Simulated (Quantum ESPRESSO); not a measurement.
# KMgI3 (invented, perovskite type): deformation potentials from strained cells

What does a small strain do to the gap and valleys of KMgI3 (invented, perovskite type)? The cell was relaxed beforehand at this level; its volume lies 0.4 % over that of the starting entry.

Program: Quantum ESPRESSO 7.5. Level of theory: DFT PBE, scalar-relativistic, plane waves, GBRV ultrasoft pseudopotentials. Results are calculated unless marked as measured.

## 1. The structure

Symmetry: Pm-3m, No. 221, cubic system. The conventional cell has a = 5.849 Å, b = 5.849 Å, c = 5.849 Å, α = 90.00°, β = 90.00°, γ = 90.00°. K has 12 I at 4.14 Å nearest. Nearest to Mg lie 6 I at 2.92 Å. I has 2 Mg at 2.92 Å and 4 K at 4.14 Å nearest. Farther neighbours and most contacts between anions are not listed.

## 2. Ground state

The self-consistent density of the unstrained cell, on which its band runs build.

Contents of scf.in:

```
&CONTROL
  calculation = 'scf'
  prefix      = 'x'
  outdir      = './tmp'
  pseudo_dir  = './pseudo'
  tprnfor     = .true.
  tstress     = .true.
/
&SYSTEM
  ibrav       = 0
  nat         = 5
  ntyp        = 3
  ecutwfc     = 45.0
  ecutrho     = 270.0
  occupations = 'fixed'
  nbnd        = 22
/
&ELECTRONS
  conv_thr         = 1.0d-12
  mixing_beta      = 0.7
  electron_maxstep = 100
/
ATOMIC_SPECIES
 K      39.0983  K.upf
 Mg     24.3050  Mg.upf
 I     126.9045  I.upf
CELL_PARAMETERS angstrom
     5.848614860    0.000000000    0.000000000
     0.000000000    5.848614860    0.000000000
     0.000000000    0.000000000    5.848614860
ATOMIC_POSITIONS crystal
 K      0.000000000   0.000000000   0.000000000
 Mg     0.500000000   0.500000000   0.500000000
 I      0.500000000   0.500000000   0.000000000
 I      0.500000000   0.000000000   0.500000000
 I      0.000000000   0.500000000   0.500000000
K_POINTS automatic
 4 4 4 0 0 0
```

Run with:

```console
> OMP_NUM_THREADS=1 mpirun -n 4 pw.x -nk 4 -in scf.in > scf.out
```

Output:

```text
Program PWSCF v.7.5

     This program is part of the open-source Quantum ESPRESSO suite
     for quantum simulation of materials; please cite
         "P. Giannozzi et al., J. Phys.:Condens. Matter 21 395502 (2009);
         "P. Giannozzi et al., J. Phys.:Condens. Matter 29 465901 (2017);
         "P. Giannozzi et al., J. Chem. Phys. 152 154105 (2020);
     in publications or presentations arising from this work. More details at

     Message from routine setup:
[...]
Total force =     0.000000     Total SCF correction =     0.000000

     Computing stress (Cartesian axis) and pressure

          total   stress  (Ry/bohr**3)                   (kbar)     P=        0.03
[...]
0.00000000   0.00000023   0.00000000            0.00        0.03        0.00
   0.00000000   0.00000000   0.00000023            0.00        0.00        0.03

     Writing all to output data dir ./tmp/x.save/ :
     XML data file, charge density, pseudopotentials, collected wavefunctions

   JOB DONE.
[key lines of the parts left out:]
!    total energy              =    -379.68596860 Ry
convergence has been achieved in  11 iterations
```

Elapsed: 21 s, on 4 MPI ranks of Arm Neoverse V2, shared host; peak memory 0.2 GiB.

Numbers from this step:

| Quantity | Value |
| --- | --- |
| free energy | -5165.8908 eV |
| energy per atom | -1033.1782 eV |
| volume per atom | 40.01 Å³ |
| pressure | 0.003000 GPa |
| gap on the ground-state mesh | 1.187 eV |

At this level the gap is 1.19 eV on the k-mesh of the self-consistent run, which can miss the band edges.

## 3. Curvature at the band edges

Central differences along 13 directions give the curvature at each extremum. Two step lengths are used, which the caption names.

Contents of bands.in:

```
&CONTROL
  verbosity = 'high'
  calculation = 'bands'
  prefix      = 'x'
  outdir      = './tmp'
  pseudo_dir  = './pseudo'
/
&SYSTEM
  nbnd = 31
  ibrav       = 0
  nat         = 5
  ntyp        = 3
  ecutwfc     = 45.0
  ecutrho     = 270.0
  occupations = 'fixed'
/
&ELECTRONS
  diago_full_acc = .true.
  diago_thr_init = 1.0d-9
  conv_thr         = 1.0d-12
  mixing_beta      = 0.7
  electron_maxstep = 100
/
ATOMIC_SPECIES
 K      39.0983  K.upf
 Mg     24.3050  Mg.upf
 I     126.9045  I.upf
CELL_PARAMETERS angstrom
     5.848614860    0.000000000    0.000000000
     0.000000000    5.848614860    0.000000000
     0.000000000    0.000000000    5.848614860
ATOMIC_POSITIONS crystal
 K      0.000000000   0.000000000   0.000000000
 Mg     0.500000000   0.500000000   0.500000000
 I      0.500000000   0.500000000   0.000000000
 I      0.500000000   0.000000000   0.500000000
 I      0.000000000   0.500000000   0.500000000
K_POINTS crystal
 159
   0.000000000  0.000000000  0.000000000 1
   0.007446688  0.000000000  0.000000000 1
   0.000000000  0.007446688  0.000000000 1
   0.000000000  0.000000000  0.007446688 1
   0.005265603  0.005265603  0.000000000 1
   0.005265603 -0.005265603  0.000000000 1
   0.005265603  0.000000000  0.005265603 1
   0.005265603  0.000000000 -0.005265603 1
      [... 151 more points cut here ...]
```

Run with:

```console
> OMP_NUM_THREADS=1 mpirun -n 4 pw.x -nk 4 -in bands.in > bands.out
```

Output:

```text
[banner, memory and clock lines left out]
Program PWSCF v.7.5

     Atomic positions and unit cell read from directory:
     ./tmp/x.save/

     Message from routine setup:
     using ibrav=0 with symmetry is DISCOURAGED, use correct ibrav instead

     G-vector sticks info

     bravais-lattice index     =            0
     lattice parameter (alat)  =      11.0523  a.u.
     unit-cell volume          =    1350.0681 (a.u.)^3
     number of atoms/cell      =            5
     number of atomic types    =            3
     number of electrons       =        40.00
[...]
7.7205   7.7209   7.7209  10.3456  10.3466  10.3466  11.7889

          k = 0.0000 0.0000 0.0074 (  6931 PWs)   bands (ev):

[...]
7.7205   7.7209   7.7209  10.3456  10.3466  10.3466  11.7888

     [... levels at further points cut ...]
          k = 0.0161-0.0161-0.0161 (  6910 PWs)   bands (ev):

[...]
-9.3198  -8.5388  -8.5388  -0.4492  -0.4410  -0.4410   1.7564   1.7564
     1.7621   2.0699   2.0849   2.0849   3.7792   5.9421   7.6484   7.6484
     7.7259   7.7282   7.7282  10.3377  10.3490  10.3490  11.7634

     XML data file, pseudopotentials, collected wavefunctions
```

Wall time 2.7 min (4 MPI ranks); peak memory 0.15 GiB; 11 min of CPU time.

Numbers from this step:

| Property | Result |
| --- | --- |
| gap | 1.187 eV |
| least direct gap at the extrema | 1.677 eV |

Principal masses from central differences at 0.008 and 0.03 1/Å; none where several bands meet, where no mass tensor could be fitted or where the gap at the point is too small for a parabola; 0.04 and 0.08 1/Å away from Γ, extrapolated to zero step, since the plane-wave count jumps with k. Band extrema:

```tsv
band	point	k1	k2	k3	valleys in the zone	degeneracy	E - E_VBM (eV)	direct gap there (eV)	m1 (m_e)	m2 (m_e)	m3 (m_e)	DOS mass of one valley (m_e)	conductivity mass (m_e)	non-parabolicity (1/eV)
conduction	Γ	0	0	0	1	1	1.187	1.677	0.212	0.212	0.212	0.212	0.212	-
valence	R	0.5	0.5	0.5	1	3	0	3.789	-	-	-	-	-	-
valence	Γ	0	0	0	1	3	-0.4905	1.677	-	-	-	-	-	-
```

The refined gap is 1.187 eV, within a few meV of the value on the ground-state mesh. The valence top is threefold here, which spin–orbit coupling would split.

## 4. Ground state of the strained cell: uniform, +1 %

Uniform scaling of the cell gives the volume potentials and the stiffness against it.

The cell differs from the one that the last finished run ended in (a 5.849 → 5.907 Å, b 5.849 → 5.907 Å, c 5.849 → 5.907 Å).

scf.in: that of step 2 with these lines changed.

```diff
@@ -18,3 +18,3 @@
 &ELECTRONS
-  conv_thr         = 1.0d-12
+  conv_thr         = 1.0d-10
   mixing_beta      = 0.7
@@ -27,5 +27,5 @@
 CELL_PARAMETERS angstrom
-     5.848614860    0.000000000    0.000000000
-     0.000000000    5.848614860    0.000000000
-     0.000000000    0.000000000    5.848614860
+     5.907101009    0.000000000    0.000000000
+     0.000000000    5.907101009    0.000000000
+     0.000000000    0.000000000    5.907101009
 ATOMIC_POSITIONS crystal
```

Run with:

```console
> OMP_NUM_THREADS=1 mpirun -n 4 pw.x -nk 4 -in scf.in > scf.out
```

Output:

```text
[banner, memory and clock lines left out]
Program PWSCF v.7.5

     Message from routine setup:
     using ibrav=0 with symmetry is DISCOURAGED, use correct ibrav instead

     G-vector sticks info

     bravais-lattice index     =            0
     lattice parameter (alat)  =      11.1628  a.u.
     unit-cell volume          =    1390.9765 (a.u.)^3
     number of atoms/cell      =            5
     number of atomic types    =            3
     number of electrons       =        40.00
[...]
atom    5 type  3   force =     0.00000000    0.00000000    0.00000000

     Total force =     0.000000     Total SCF correction =     0.000000

     Computing stress (Cartesian axis) and pressure

          total   stress  (Ry/bohr**3)                   (kbar)     P=       -5.31
[...]
0.00000000  -0.00003608   0.00000000            0.00       -5.31        0.00
   0.00000000   0.00000000  -0.00003608            0.00        0.00       -5.31

     XML data file, charge density, pseudopotentials, collected wavefunctions
[key lines of the parts left out:]
!    total energy              =    -379.68535276 Ry
convergence has been achieved in   9 iterations
```

It took 19 s on 4 MPI ranks; peak memory 0.2 GiB; 75 s of CPU time.

The run ends at a pressure of -0.53 GPa.

## 5. Strained cell: uniform, +1 %

The levels at the band extrema in this cell.

Contents of bands.in:

```
&CONTROL
  verbosity = 'high'
  calculation = 'bands'
  prefix      = 'x'
  outdir      = './tmp'
  pseudo_dir  = './pseudo'
/
&SYSTEM
  nbnd = 29
  ibrav       = 0
  nat         = 5
  ntyp        = 3
  ecutwfc     = 45.0
  ecutrho     = 270.0
  occupations = 'fixed'
/
&ELECTRONS
  diago_full_acc = .true.
  diago_thr_init = 1.0d-9
  conv_thr         = 1.0d-10
  mixing_beta      = 0.7
  electron_maxstep = 100
/
ATOMIC_SPECIES
 K      39.0983  K.upf
 Mg     24.3050  Mg.upf
 I     126.9045  I.upf
CELL_PARAMETERS angstrom
     5.907101009    0.000000000    0.000000000
     0.000000000    5.907101009    0.000000000
     0.000000000    0.000000000    5.907101009
ATOMIC_POSITIONS crystal
 K      0.000000000   0.000000000   0.000000000
 Mg     0.500000000   0.500000000   0.500000000
 I      0.500000000   0.500000000   0.000000000
 I      0.500000000   0.000000000   0.500000000
 I      0.000000000   0.500000000   0.500000000
K_POINTS crystal
 2
   0.000000000  0.000000000  0.000000000 1
   0.500000000  0.500000000  0.500000000 1
```

Run with:

```console
> OMP_NUM_THREADS=1 mpirun -n 4 pw.x -nk 4 -in bands.in > bands.out
```

Output:

```text
[banner, memory and clock lines left out]
Program PWSCF v.7.5

     Atomic positions and unit cell read from directory:
     ./tmp/x.save/

     Message from routine setup:
     using ibrav=0 with symmetry is DISCOURAGED, use correct ibrav instead

     Message from routine divide_et_impera:
     suboptimal parallelization: some nodes have no k-points

     G-vector sticks info

     bravais-lattice index     =            0
     lattice parameter (alat)  =      11.1628  a.u.
     unit-cell volume          =    1390.9765 (a.u.)^3
     number of atoms/cell      =            5
[...]
-73.7279 -40.4873 -40.4873 -40.4873 -27.5378 -10.9901 -10.9901 -10.9901
    -9.4707  -8.7478  -8.7478  -0.5836  -0.5836  -0.5836   1.5453   1.5453
     1.5453   1.8448   1.8448   1.8448   3.4526   5.6618   7.4358   7.4358
     7.5253   7.5253   7.5253  10.0778  10.0778

          k = 0.5000 0.5000 0.5000 (  7088 PWs)   bands (ev):

   -73.7279 -40.4873 -40.4873 -40.4873 -27.5377 -10.9923 -10.9923 -10.9923
    -8.9722  -8.9722  -8.9722  -2.2703   0.1491   0.1491   0.1491   1.3613
     1.3613   2.3174   2.3174   2.3174   6.1428   6.6613   6.6613   6.6613
     8.9375   8.9375   8.9375   9.2123   9.8320

     XML data file, pseudopotentials, collected wavefunctions
```

Run time: 4 s. Hardware: 4 MPI ranks; peak memory 0.15 GiB; 16 s of CPU time.

From the highest filled level of the list; bands 1 to 20 are filled. Levels at the listed points:

```tsv
k1	k2	k3	band 18 (eV)	band 19 (eV)	band 20 (eV)	band 21 (eV)	band 22 (eV)	band 23 (eV)
0	0	0	-0.4726	-0.4726	-0.4726	1.135	3.344	5.119
0.5	0.5	0.5	0	0	0	3.825	4.344	4.344
```

## 6. Ground state of the strained cell: uniform, -1 %

The same strain reversed: the difference of the two runs gives the linear term.

The cell differs from the one that the last finished run ended in (a 5.907 → 5.790 Å, b 5.907 → 5.790 Å, c 5.907 → 5.790 Å).

scf.in: that of step 4 with these lines changed.

```diff
@@ -27,5 +27,5 @@
 CELL_PARAMETERS angstrom
-     5.907101009    0.000000000    0.000000000
-     0.000000000    5.907101009    0.000000000
-     0.000000000    0.000000000    5.907101009
+     5.790128711    0.000000000    0.000000000
+     0.000000000    5.790128711    0.000000000
+     0.000000000    0.000000000    5.790128711
 ATOMIC_POSITIONS crystal
```

Run with:

```console
> OMP_NUM_THREADS=1 mpirun -n 4 pw.x -nk 4 -in scf.in > scf.out
```

Output:

```text
[banner, memory and clock lines left out]
Program PWSCF v.7.5

     Message from routine setup:
     using ibrav=0 with symmetry is DISCOURAGED, use correct ibrav instead

     G-vector sticks info

     bravais-lattice index     =            0
     lattice parameter (alat)  =      10.9418  a.u.
     unit-cell volume          =    1309.9697 (a.u.)^3
     number of atoms/cell      =            5
     number of atomic types    =            3
     number of electrons       =        40.00
[...]
atom    5 type  3   force =     0.00000000    0.00000000    0.00000000

     Total force =     0.000000     Total SCF correction =     0.000000

     Computing stress (Cartesian axis) and pressure

          total   stress  (Ry/bohr**3)                   (kbar)     P=        6.20
[...]
0.00000000   0.00004213   0.00000000            0.00        6.20        0.00
   0.00000000   0.00000000   0.00004213            0.00        0.00        6.20

     XML data file, charge density, pseudopotentials, collected wavefunctions
[key lines of the parts left out:]
!    total energy              =    -379.68497938 Ry
convergence has been achieved in   8 iterations
```

The job ended after 17 s (4 MPI ranks; peak memory 0.19 GiB).

The run ends at a pressure of 0.62 GPa.

## 7. Strained cell: uniform, -1 %

bands.in: that of step 5 with these lines changed.

```diff
@@ -28,5 +28,5 @@
 CELL_PARAMETERS angstrom
-     5.907101009    0.000000000    0.000000000
-     0.000000000    5.907101009    0.000000000
-     0.000000000    0.000000000    5.907101009
+     5.790128711    0.000000000    0.000000000
+     0.000000000    5.790128711    0.000000000
+     0.000000000    0.000000000    5.790128711
 ATOMIC_POSITIONS crystal
```

Run with:

```console
> OMP_NUM_THREADS=1 mpirun -n 4 pw.x -nk 4 -in bands.in > bands.out
```

Output:

```text
[banner, memory and clock lines left out]
Program PWSCF v.7.5

     Atomic positions and unit cell read from directory:
     ./tmp/x.save/

     Message from routine setup:
     using ibrav=0 with symmetry is DISCOURAGED, use correct ibrav instead

     Message from routine divide_et_impera:
     suboptimal parallelization: some nodes have no k-points

     G-vector sticks info

     bravais-lattice index     =            0
     lattice parameter (alat)  =      10.9418  a.u.
     unit-cell volume          =    1309.9697 (a.u.)^3
     number of atoms/cell      =            5
[...]
-73.0876 -39.8497 -39.8497 -39.8497 -26.9732 -10.4300 -10.4300 -10.4300
    -9.1667  -8.3189  -8.3189  -0.3001  -0.3001  -0.3001   1.9848   1.9848
     1.9848   2.3388   2.3388   2.3388   4.0831   6.2199   7.8565   7.8565
     7.9225   7.9225   7.9225  10.6242  10.6242

          k = 0.5000 0.5000 0.5000 (  6704 PWs)   bands (ev):

   -73.0877 -39.8497 -39.8497 -39.8497 -26.9730 -10.4332 -10.4332 -10.4332
    -8.5830  -8.5830  -8.5830  -2.0495   0.4447   0.4447   0.4447   1.8359
     1.8359   2.8480   2.8480   2.8480   6.5958   7.2393   7.2393   7.2393
     9.4715   9.4715   9.4715  10.2244  10.3794

     XML data file, pseudopotentials, collected wavefunctions
```

The job ended after 4 s (4 MPI ranks; peak memory 0.15 GiB; 16 s of CPU time).

From the highest filled level of the list; bands 1 to 20 are filled. Levels at the listed points:

```tsv
k1	k2	k3	band 18 (eV)	band 19 (eV)	band 20 (eV)	band 21 (eV)	band 22 (eV)	band 23 (eV)
0	0	0	-0.5092	-0.5092	-0.5092	1.235	3.372	5.008
0.5	0.5	0.5	0	0	0	3.748	4.391	4.391
```

## 8. Ground state of the strained cell: along z, +1 %

A stretch along z lowers the symmetry: it can split degenerate edges and shift valleys on the z axis against those on x and y.

The cell differs from the one that the last finished run ended in (a 5.790 → 5.849 Å, b 5.790 → 5.849 Å, c 5.790 → 5.907 Å).

scf.in: that of step 6 with these lines changed.

```diff
@@ -27,5 +27,5 @@
 CELL_PARAMETERS angstrom
-     5.790128711    0.000000000    0.000000000
-     0.000000000    5.790128711    0.000000000
-     0.000000000    0.000000000    5.790128711
+     5.848614860    0.000000000    0.000000000
+     0.000000000    5.848614860    0.000000000
+     0.000000000    0.000000000    5.907101009
 ATOMIC_POSITIONS crystal
```

Run with:

```console
> OMP_NUM_THREADS=1 mpirun -n 4 pw.x -nk 4 -in scf.in > scf.out
```

Output:

```text
[banner, memory and clock lines left out]
Program PWSCF v.7.5

     Message from routine setup:
     using ibrav=0 with symmetry is DISCOURAGED, use correct ibrav instead

     G-vector sticks info

     bravais-lattice index     =            0
     lattice parameter (alat)  =      11.0523  a.u.
     unit-cell volume          =    1363.5688 (a.u.)^3
     number of atoms/cell      =            5
     number of atomic types    =            3
     number of electrons       =        40.00
[...]
atom    5 type  3   force =     0.00000000    0.00000000    0.00000000

     Total force =     0.000000     Total SCF correction =     0.000000

     Computing stress (Cartesian axis) and pressure

          total   stress  (Ry/bohr**3)                   (kbar)     P=       -1.80
[...]
0.00000000  -0.00000771   0.00000000            0.00       -1.13        0.00
   0.00000000   0.00000000  -0.00002134            0.00        0.00       -3.14

     XML data file, charge density, pseudopotentials, collected wavefunctions
[key lines of the parts left out:]
!    total energy              =    -379.68586696 Ry
convergence has been achieved in   9 iterations
```

The job ended after 25 s (4 MPI ranks; peak memory 0.2 GiB; 1.7 min of CPU time).

The run ends at a pressure of -0.18 GPa.

## 9. Strained cell: along z, +1 %

bands.in: that of step 7 with these lines changed.

```diff
@@ -28,5 +28,5 @@
 CELL_PARAMETERS angstrom
-     5.790128711    0.000000000    0.000000000
-     0.000000000    5.790128711    0.000000000
-     0.000000000    0.000000000    5.790128711
+     5.848614860    0.000000000    0.000000000
+     0.000000000    5.848614860    0.000000000
+     0.000000000    0.000000000    5.907101009
 ATOMIC_POSITIONS crystal
```

Run with:

```console
> OMP_NUM_THREADS=1 mpirun -n 4 pw.x -nk 4 -in bands.in > bands.out
```

Output:

```text
[banner, memory and clock lines left out]
Program PWSCF v.7.5

     Atomic positions and unit cell read from directory:
     ./tmp/x.save/

     Message from routine setup:
     using ibrav=0 with symmetry is DISCOURAGED, use correct ibrav instead

     Message from routine divide_et_impera:
     suboptimal parallelization: some nodes have no k-points

     G-vector sticks info

     bravais-lattice index     =            0
     lattice parameter (alat)  =      11.0523  a.u.
     unit-cell volume          =    1363.5688 (a.u.)^3
     number of atoms/cell      =            5
[...]
-73.5178 -40.2788 -40.2778 -40.2778 -27.3530 -10.8072 -10.8065 -10.8065
    -9.3722  -8.6137  -8.6038  -0.4988  -0.4988  -0.4788   1.6826   1.6904
     1.6904   2.0007   2.0007   2.0133   3.6596   5.8404   7.5619   7.5840
     7.6455   7.6455   7.6739  10.2209  10.2743

          k = 0.5000 0.5000 0.4950 (  6920 PWs)   bands (ev):

   -73.5178 -40.2787 -40.2778 -40.2778 -27.3528 -10.8094 -10.8090 -10.8090
    -8.8574  -8.8574  -8.8229  -2.1997   0.2241   0.2553   0.2553   1.5150
     1.5150   2.4801   2.4801   2.5062   6.2908   6.7919   6.8779   6.8779
     9.1036   9.1036   9.1258   9.5448   9.9852

     XML data file, pseudopotentials, collected wavefunctions
```

It took 4.6 s on 4 MPI ranks; peak memory 0.15 GiB; 18 s of CPU time.

From the highest filled level of the list; bands 1 to 20 are filled. Levels at the listed points:

```tsv
k1	k2	k3	band 18 (eV)	band 19 (eV)	band 20 (eV)	band 21 (eV)	band 22 (eV)	band 23 (eV)
0	0	0	-0.5055	-0.5055	-0.4929	1.153	3.334	5.056
0.5	0.5	0.5	-0.0262	-0.0262	0	3.785	4.286	4.372
```

(Part 1 of 2 ends here.)

[Launcher and loader lines and one remark on files are left out of these logs.]

[Logs are printed without paths, hosts, clocks, repeated set-up lines and the standing remarks that a program may print on its own settings, such as how far it seeks lower states.]

[Hosts, paths, dates, database ids (printed as entryN), source tags and the programs' standing remarks are cut or masked in the printed files.]
